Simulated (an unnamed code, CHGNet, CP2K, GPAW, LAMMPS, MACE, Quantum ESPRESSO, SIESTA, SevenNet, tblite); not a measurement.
# CP2K on glassy 73SiO2-27K2O (mol %) (90 atoms): settings against a plane-wave reference, part 2 of 2

Aim: run glassy 73SiO2-27K2O (mol %) (90 atoms) in CP2K and see how near its forces come to a plane-wave reference.

Program: CP2K 2026.2; the method stands at each step. Banners, paths, timers and routine set-up lines are dropped from the logs unmarked, and long logs keep their key lines alone; longer cuts are marked.

So far. Step 2 (PBE, DZVP-MOLOPT-SR, 600/50 Ry, OT DIIS): Forces lie 8.2 % from the reference's. Step 3 (PBE, TZVP-UZH, 600/50 Ry, OT DIIS): Against the first run (8.2 %), the force difference from the reference is 3.8 %, with 1546 basis functions against 1186; this set comes with other potentials too, so the change isn't the basis's alone.

## (4) PBE, DZVP-MOLOPT-SR, 600/50 Ry, TRS4 filter 1e-03, SCF 1e-04

Method: Kohn-Sham DFT, PBE, GTH-PBE pseudopotentials, Gaussian and plane waves, DZVP-MOLOPT-SR-GTH, linear-scaling purification of the density matrix.

File input.inp:

```
&GLOBAL
  PROJECT cell
  RUN_TYPE ENERGY_FORCE
  PRINT_LEVEL LOW
&END GLOBAL
&FORCE_EVAL
  METHOD QS
  STRESS_TENSOR ANALYTICAL
  &DFT
    BASIS_SET_FILE_NAME BASIS_MOLOPT
    POTENTIAL_FILE_NAME GTH_POTENTIALS
    &MGRID
      CUTOFF 600
      REL_CUTOFF 50
      NGRIDS 5
    &END MGRID
    &QS
      EPS_DEFAULT 1.0E-10
      LS_SCF T
    &END QS
    &LS_SCF
      PURIFICATION_METHOD TRS4
      EPS_FILTER 1.0E-03
      EPS_SCF 1.0E-04
      MAX_SCF 60
      S_PRECONDITIONER ATOMIC
      MIXING_FRACTION 0.45
      REPORT_ALL_SPARSITIES F
    &END LS_SCF
    &XC
      &XC_FUNCTIONAL PBE
      &END XC_FUNCTIONAL
    &END XC
    &PRINT
      &MULLIKEN ON
      &END MULLIKEN
    &END PRINT
  &END DFT
  &SUBSYS
    &CELL
      A 11.42927 0.00000 0.00000
      B 0.00000 11.42927 0.00000
      C 0.00000 0.00000 11.42927
    &END CELL
    &TOPOLOGY
      COORD_FILE_NAME structure.xyz
      COORD_FILE_FORMAT XYZ
    &END TOPOLOGY
    &KIND Si
      BASIS_SET DZVP-MOLOPT-SR-GTH-q4
      POTENTIAL GTH-PBE-q4
    &END KIND
    &KIND K
      BASIS_SET DZVP-MOLOPT-SR-GTH-q9
      POTENTIAL GTH-PBE-q9
    &END KIND
    &KIND O
      BASIS_SET DZVP-MOLOPT-SR-GTH-q6
      POTENTIAL GTH-PBE-q6
    &END KIND
  &END SUBSYS
  &PRINT
    &FORCES ON
    &END FORCES
    &STRESS_TENSOR ON
    &END STRESS_TENSOR
  &END PRINT
&END FORCE_EVAL
```

File structure.xyz:

```xyz
90

[... 90 atom lines left out: the same atoms as in the first run ...]
```

Launch:

```bash
OMP_NUM_THREADS=1 mpirun -np 4 cp2k.psmp -i input.inp > output.txt
```

Numbers of over 12 decimals in the logs are rounded to 6 here.

What it wrote:

```text
CP2K| version string:                                       CP2K version 2026.2
 CP2K| Input file name                                                 input.inp
 GLOBAL| Basis set file name                                        BASIS_MOLOPT
 GLOBAL| Potential file name                                      GTH_POTENTIALS
 GLOBAL| Run type                                                   ENERGY_FORCE
 GLOBAL| Total number of message passing processes                             4
 GLOBAL| Number of threads for this process                                    1
 TOTAL NUMBERS AND MAXIMUM NUMBERS
  Total number of            - Atomic kinds:                                   3
                             - Atoms:                                         90
[... lines left out ...]
 Re-scaling the density matrix to get the right number of electrons
[... lines left out ...]
 SCF run converged in     5 steps.
 !-----------------------------------------------------------------------------!
                     Mulliken Population Analysis
 #  Atom  Element  Kind  Atomic population                           Net charge
       1     Si       1          3.201024                              0.798976
       2     Si       1          3.337201                              0.662799
       3     Si       1          3.290403                              0.709597
[...]
89     O        3          6.459090                             -0.459090
      90     O        3          6.499207                             -0.499207
 # Total charge                            544.317198                 -0.317198
 !-----------------------------------------------------------------------------!
 ENERGY| Total FORCE_EVAL ( QS ) energy [hartree]          -1376.237540
 FORCES| Atomic forces [hartree/bohr]
 FORCES|   Atom     x               y               z               |f|
 FORCES|      1 -3.56827736E-03 -9.78256917E-03  3.03843565E-02   3.21191591E-02
 FORCES|      2  6.26141317E-03  1.38337552E-02 -7.87660156E-03   1.71061080E-02
 FORCES|      3 -4.26640256E-02  7.39750443E-04 -4.68580121E-02   6.33753865E-02
[...]
FORCES|     89  2.13234769E-03 -4.87452589E-02  1.62445909E-02   5.14250319E-02
 FORCES|     90 -2.96212439E-02 -1.07254431E-03  2.83946842E-02   4.10466385E-02
 FORCES| Sum     7.13162375E-03  3.03415632E-03 -2.26212559E-04
 FORCES| Total atomic force                                       7.75353687E-03
 STRESS| Analytical stress tensor [bar]
 STRESS|                        x                   y                   z
 STRESS|      x        4.07560496706E+04   5.96194441757E+03  -2.35380392593E+03
 STRESS|      y        5.96194441757E+03   4.37434742369E+04  -7.98121744897E+03
 STRESS|      z       -2.35380392593E+03  -7.98121744897E+03   6.36862569076E+04
 STRESS| 1/3 Trace                                             4.93952602717E+04
```

Against the reference:

| Quantity | Value |
| --- | --- |
| r.m.s. force component | 1.295 eV/Å |
| r.m.s. difference of force components | 577.1 meV/Å |
| longest difference of force vectors | 7118 meV/Å |
| force difference over r.m.s. force | 45.98 % |
| slope of forces against the reference's | 0.9267 |
| correlation of force components | 0.898 |
| pressure | 4.939 GPa |
| pressure difference | 0.4487 GPa |
| energy less the same-level run's | 72.8 meV/atom |
| r.m.s. force difference from the same-level run | 619.5 meV/Å |

This is a coarse setting, run to see what it loses.

Against the first run (8.2 %), the force difference from the reference is 46 % (5 SCF steps against 37).

## (5) PBE, DZVP-MOLOPT-SR, 600/50 Ry, TRS4 filter 1e-07, SCF 1e-07

Method: Kohn-Sham DFT, PBE, GTH-PBE pseudopotentials, Gaussian and plane waves, DZVP-MOLOPT-SR-GTH, linear-scaling purification of the density matrix.

input.inp, as its differences from that of step 4:

```diff
@@ -22,4 +22,4 @@
       PURIFICATION_METHOD TRS4
-      EPS_FILTER 1.0E-03
-      EPS_SCF 1.0E-04
+      EPS_FILTER 1.0E-07
+      EPS_SCF 1.0E-07
       MAX_SCF 60
```

structure.xyz is that of step 4.

What it wrote:

```text
CP2K| version string:                                       CP2K version 2026.2
 CP2K| Input file name                                                 input.inp
 GLOBAL| Basis set file name                                        BASIS_MOLOPT
 GLOBAL| Potential file name                                      GTH_POTENTIALS
 GLOBAL| Run type                                                   ENERGY_FORCE
 GLOBAL| Total number of message passing processes                             4
 GLOBAL| Number of threads for this process                                    1
[... lines left out ...]
 Re-scaling the density matrix to get the right number of electrons
[... lines left out ...]
 SCF run converged in    13 steps.
[... lines left out ...]
      90     O        3          6.505730                             -0.505730
 # Total charge                            543.999985                  0.000015
 !-----------------------------------------------------------------------------!
 ENERGY| Total FORCE_EVAL ( QS ) energy [hartree]          -1376.478289
 FORCES| Atomic forces [hartree/bohr]
 FORCES|   Atom     x               y               z               |f|
 FORCES|      1 -6.74830526E-03 -1.73297278E-02  2.62523198E-02   3.21720902E-02
 FORCES|      2  4.08840139E-03  1.50945641E-02 -2.14766498E-02   2.65670355E-02
 FORCES|      3 -4.02447862E-02 -3.26641557E-03 -4.68304939E-02   6.18337080E-02
[...]
FORCES|     89  3.30559243E-03 -4.59030651E-02  1.73217952E-02   4.91738032E-02
 FORCES|     90 -2.56835423E-02 -2.64244518E-03  2.76297541E-02   3.78157397E-02
 FORCES| Sum     7.48057829E-03  3.23444182E-03 -3.58729784E-04
 FORCES| Total atomic force                                       8.15777865E-03
 STRESS| Analytical stress tensor [bar]
 STRESS|                        x                   y                   z
 STRESS|      x        3.91051080273E+04   7.10123241260E+03  -9.25542051439E+02
 STRESS|      y        7.10123241260E+03   3.83566440892E+04  -5.52305771324E+03
 STRESS|      z       -9.25542051439E+02  -5.52305771324E+03   5.91307044655E+04
 STRESS| 1/3 Trace                                             4.55308188607E+04
```

Compared with the plane-wave run:

- r.m.s. force component: 1.259 eV/Å
- r.m.s. difference of force components: 94.27 meV/Å
- longest difference of force vectors: 481.3 meV/Å
- force difference over r.m.s. force: 7.511 %
- slope of forces against the reference's: 1
- correlation of force components: 0.9972
- pressure: 4.553 GPa
- pressure difference: 0.0623 GPa
- energy less the same-level run's: 0.0121 meV/atom
- r.m.s. force difference from the same-level run: 14.01 meV/Å

Against the first run (8.2 %), the force difference from the reference is 7.5 % (13 SCF steps against 37).

## (6) PBE, SZV-MOLOPT-SR, 600/50 Ry, OT DIIS

Method: Kohn-Sham DFT, PBE, GTH-PBE pseudopotentials, Gaussian and plane waves, SZV-MOLOPT-SR-GTH, orbital transformation.

File input.inp:

```
&GLOBAL
  PROJECT cell
  RUN_TYPE ENERGY_FORCE
  PRINT_LEVEL LOW
&END GLOBAL
&FORCE_EVAL
  METHOD QS
  STRESS_TENSOR ANALYTICAL
  &DFT
    BASIS_SET_FILE_NAME BASIS_MOLOPT
    POTENTIAL_FILE_NAME GTH_POTENTIALS
    &MGRID
      CUTOFF 600
      REL_CUTOFF 50
      NGRIDS 5
    &END MGRID
    &QS
      EPS_DEFAULT 1.0E-12
    &END QS
    &SCF
      SCF_GUESS ATOMIC
      EPS_SCF 1.0E-06
      MAX_SCF 30
      &OT
        MINIMIZER DIIS
        PRECONDITIONER FULL_ALL
        ENERGY_GAP 0.001
      &END OT
      &OUTER_SCF
        EPS_SCF 1.0E-06
        MAX_SCF 8
      &END OUTER_SCF
      &PRINT
        &RESTART OFF
        &END RESTART
      &END PRINT
    &END SCF
    &XC
      &XC_FUNCTIONAL PBE
      &END XC_FUNCTIONAL
    &END XC
    &PRINT
      &MULLIKEN ON
      &END MULLIKEN
      &HIRSHFELD ON
        SHAPE_FUNCTION DENSITY
      &END HIRSHFELD
      &MO_CUBES
        NHOMO 1
        NLUMO 4
        WRITE_CUBE F
      &END MO_CUBES
    &END PRINT
  &END DFT
  &SUBSYS
    &CELL
      A 11.42927 0.00000 0.00000
      B 0.00000 11.42927 0.00000
      C 0.00000 0.00000 11.42927
    &END CELL
    &TOPOLOGY
      COORD_FILE_NAME structure.xyz
      COORD_FILE_FORMAT XYZ
    &END TOPOLOGY
    &KIND Si
      BASIS_SET SZV-MOLOPT-SR-GTH-q4
      POTENTIAL GTH-PBE-q4
    &END KIND
    &KIND K
      BASIS_SET SZV-MOLOPT-SR-GTH-q9
      POTENTIAL GTH-PBE-q9
    &END KIND
    &KIND O
      BASIS_SET SZV-MOLOPT-SR-GTH-q6
      POTENTIAL GTH-PBE-q6
    &END KIND
  &END SUBSYS
  &PRINT
    &FORCES ON
    &END FORCES
    &STRESS_TENSOR ON
    &END STRESS_TENSOR
  &END PRINT
&END FORCE_EVAL
```

structure.xyz is that of step 5.

Launch:

```bash
OMP_NUM_THREADS=2 cp2k.psmp -i input.inp > output.txt
```

What it wrote:

```text
CP2K| version string:                                       CP2K version 2026.2
 CP2K| Input file name                                                 input.inp
 GLOBAL| Basis set file name                                        BASIS_MOLOPT
 GLOBAL| Potential file name                                      GTH_POTENTIALS
[... lines left out ...]
  Total energy:                                             -1369.837428
[... lines left out ...]
  Step     Update method    Convergence         Total energy    Change
[... lines left out ...]
  *** SCF run converged in    28 steps ***
[... lines left out ...]
  Total energy:                                             -1369.840682
[... lines left out ...]
  outer SCF loop converged in   2 iterations or   58 steps
[... lines left out ...]
 Fermi Energy [eV] :    6.076634
[... lines left out ...]
 OT| Eigensolver reached convergence in 69 iterations
[... lines left out ...]
 ENERGY| Total FORCE_EVAL ( QS ) energy [hartree]          -1369.840682
[... lines left out ...]
 FORCES|      1 -6.18837700E-03 -1.55501798E-02  2.62674530E-02   3.11461585E-02
 FORCES|      2  1.84856694E-02  2.50249019E-02 -2.08803976E-02   3.74694101E-02
 FORCES|      3 -5.89817435E-02 -2.80867989E-03 -6.46182481E-02   8.75342946E-02
[...]
FORCES|     89  4.82427110E-03 -7.26831959E-02  2.07008709E-02   7.57274495E-02
 FORCES|     90 -3.32450237E-02 -8.57808625E-03  4.88670510E-02   5.97227246E-02
 FORCES| Sum     8.65160120E-03  4.18368183E-03  1.47395864E-04
 FORCES| Total atomic force                                       9.61119777E-03
 STRESS| Analytical stress tensor [bar]
 STRESS|                        x                   y                   z
 STRESS|      x        2.03381962270E+05   9.54541614106E+03   7.08980062812E+02
 STRESS|      y        9.54541614106E+03   2.06907161989E+05  -1.36377391734E+04
 STRESS|      z        7.08980062812E+02  -1.36377391734E+04   2.16965563114E+05
 STRESS| 1/3 Trace                                             2.09084895791E+05
```

Compared with the plane-wave run:

| Quantity | Value |
| --- | --- |
| r.m.s. force component | 2.055 eV/Å |
| r.m.s. difference of force components | 1076 meV/Å |
| longest difference of force vectors | 4776 meV/Å |
| force difference over r.m.s. force | 85.75 % |
| slope of forces against the reference's | 1.472 |
| correlation of force components | 0.8994 |
| gap (highest filled to lowest empty level) | 0.029 eV |
| gap difference | -0.7934 eV |
| pressure | 20.91 GPa |
| pressure difference | 16.42 GPa |

This is a coarse setting, run to see what it loses.

Against the first run (8.2 %), the force difference from the reference is 86 % (58 SCF steps against 37), with 376 basis functions against 1186: the smaller basis costs accuracy.

## (7) Side by side

Differences are against the plane-wave reference, forces as r.m.s. over components; share is that over the reference's r.m.s. force, slope the least-squares factor from reference forces to these. Total energies of different programs have different zeros and aren't compared.

```csv
run,"Δ force, r.m.s. (meV/Å)",share (%),slope,Δ pressure (GPa),Δ gap (eV)
"CP2K PBE, DZVP-MOLOPT-SR, 600/50 Ry, OT DIIS",103,8.17,1.001,0.076,-0.192
"CP2K PBE, TZVP-UZH, 600/50 Ry, OT DIIS",48.2,3.84,0.996,-0.156,-0.118
"CP2K PBE, DZVP-MOLOPT-SR, 600/50 Ry, TRS4 filter 1e-03, SCF 1e-04 (coarse)",577,46.0,0.927,0.449,-
"CP2K PBE, DZVP-MOLOPT-SR, 600/50 Ry, TRS4 filter 1e-07, SCF 1e-07",94.3,7.51,1.000,0.0623,-
"CP2K PBE, SZV-MOLOPT-SR, 600/50 Ry, OT DIIS (coarse)",1076,85.7,1.472,16.4,-0.793
```

Rows marked coarse were listed beforehand as settings not expected to be converged; some can still land near the reference.

Mean charges by element (e), by run and scheme:

```csv
run,scheme,Si,K,O
reference,Löwdin,+1.71,+0.87,-0.87
"CP2K PBE, DZVP-MOLOPT-SR, 600/50 Ry, OT DIIS",Mulliken,+0.74,+0.74,-0.54
"CP2K PBE, DZVP-MOLOPT-SR, 600/50 Ry, OT DIIS",Hirshfeld,+0.49,+0.41,-0.33
"CP2K PBE, TZVP-UZH, 600/50 Ry, OT DIIS",Mulliken,+1.22,+0.68,-0.72
"CP2K PBE, TZVP-UZH, 600/50 Ry, OT DIIS",Hirshfeld,+0.49,+0.41,-0.33
"CP2K PBE, DZVP-MOLOPT-SR, 600/50 Ry, TRS4 filter 1e-07, SCF 1e-07",Mulliken,+0.74,+0.74,-0.54
```

The reference's Löwdin charges lack the electrons that the projection spills, 0.068 e an atom on average.

Within one program, basis, potentials and functional, energies share a zero. Each run against its twin at the usual cutoff or grid and solver:

```csv
run,twin,Δ energy (meV/atom),"Δ force, r.m.s. (meV/Å)"
"CP2K PBE, DZVP-MOLOPT-SR, 600/50 Ry, TRS4 filter 1e-03, SCF 1e-04","DZVP-MOLOPT-SR, 600/50 Ry, OT DIIS",72.8,620
"CP2K PBE, DZVP-MOLOPT-SR, 600/50 Ry, TRS4 filter 1e-07, SCF 1e-07","DZVP-MOLOPT-SR, 600/50 Ry, OT DIIS",0.0121,14.0
```

## (8) Outcome

| Quantity | Value |
| --- | --- |
| nearest in forces | CP2K PBE, TZVP-UZH, 600/50 Ry, OT DIIS, 3.8 % |

What this shows: The PBE runs in local orbitals, coarse settings apart, differ by 3.8 % (CP2K PBE, TZVP-UZH, 600/50 Ry, OT DIIS) to 8.2 % (CP2K PBE, DZVP-MOLOPT-SR, 600/50 Ry, OT DIIS); basis, grid and potentials can all enter. Runs with settings chosen to be coarse differ by 46 % (CP2K PBE, DZVP-MOLOPT-SR, 600/50 Ry, TRS4 filter 1e-03, SCF 1e-04) to 86 % (CP2K PBE, SZV-MOLOPT-SR, 600/50 Ry, OT DIIS), their programs' other errors included. At the same functional, gaps differ from the reference's 0.822 eV by between -0.79 and -0.12 eV. In pressure, CP2K PBE, SZV-MOLOPT-SR, 600/50 Ry, OT DIIS misses by +16.4 GPa, at the same functional. Charges hang on scheme and program or settings: among these rows the mean for Si runs from +0.49 to +1.71 e. With TRS4, tightening the sparsity filter from 1e-03 to 1e-07, and the SCF threshold with it, takes the force difference from the cubic solver from 620 to 14 meV/Å. The quench rate of 50 K/ps is many orders above laboratory rates, so the cell is likely richer in defects and strain than a real sample. The network of bonds at the start is that of the classical potential that made the cell, and needn't be the one that DFT or experiment would give. The electronic-structure runs sample only Γ, in a cell whose shortest periodic width is 11 Å.

[Also dropped from logs without a mark: logging warnings of Python, and SIESTA's first energy breakdown and zero terms.]

[Logs are printed without paths, hosts, clocks, repeated set-up lines and the standing remarks that a program may print on its own settings, such as how far it seeks lower states.]

[Hosts, paths, dates, database ids (printed as entryN), source tags and the programs' standing remarks are cut or masked in the printed files.]

[This study's Quantum ESPRESSO runs used version 7.5.]
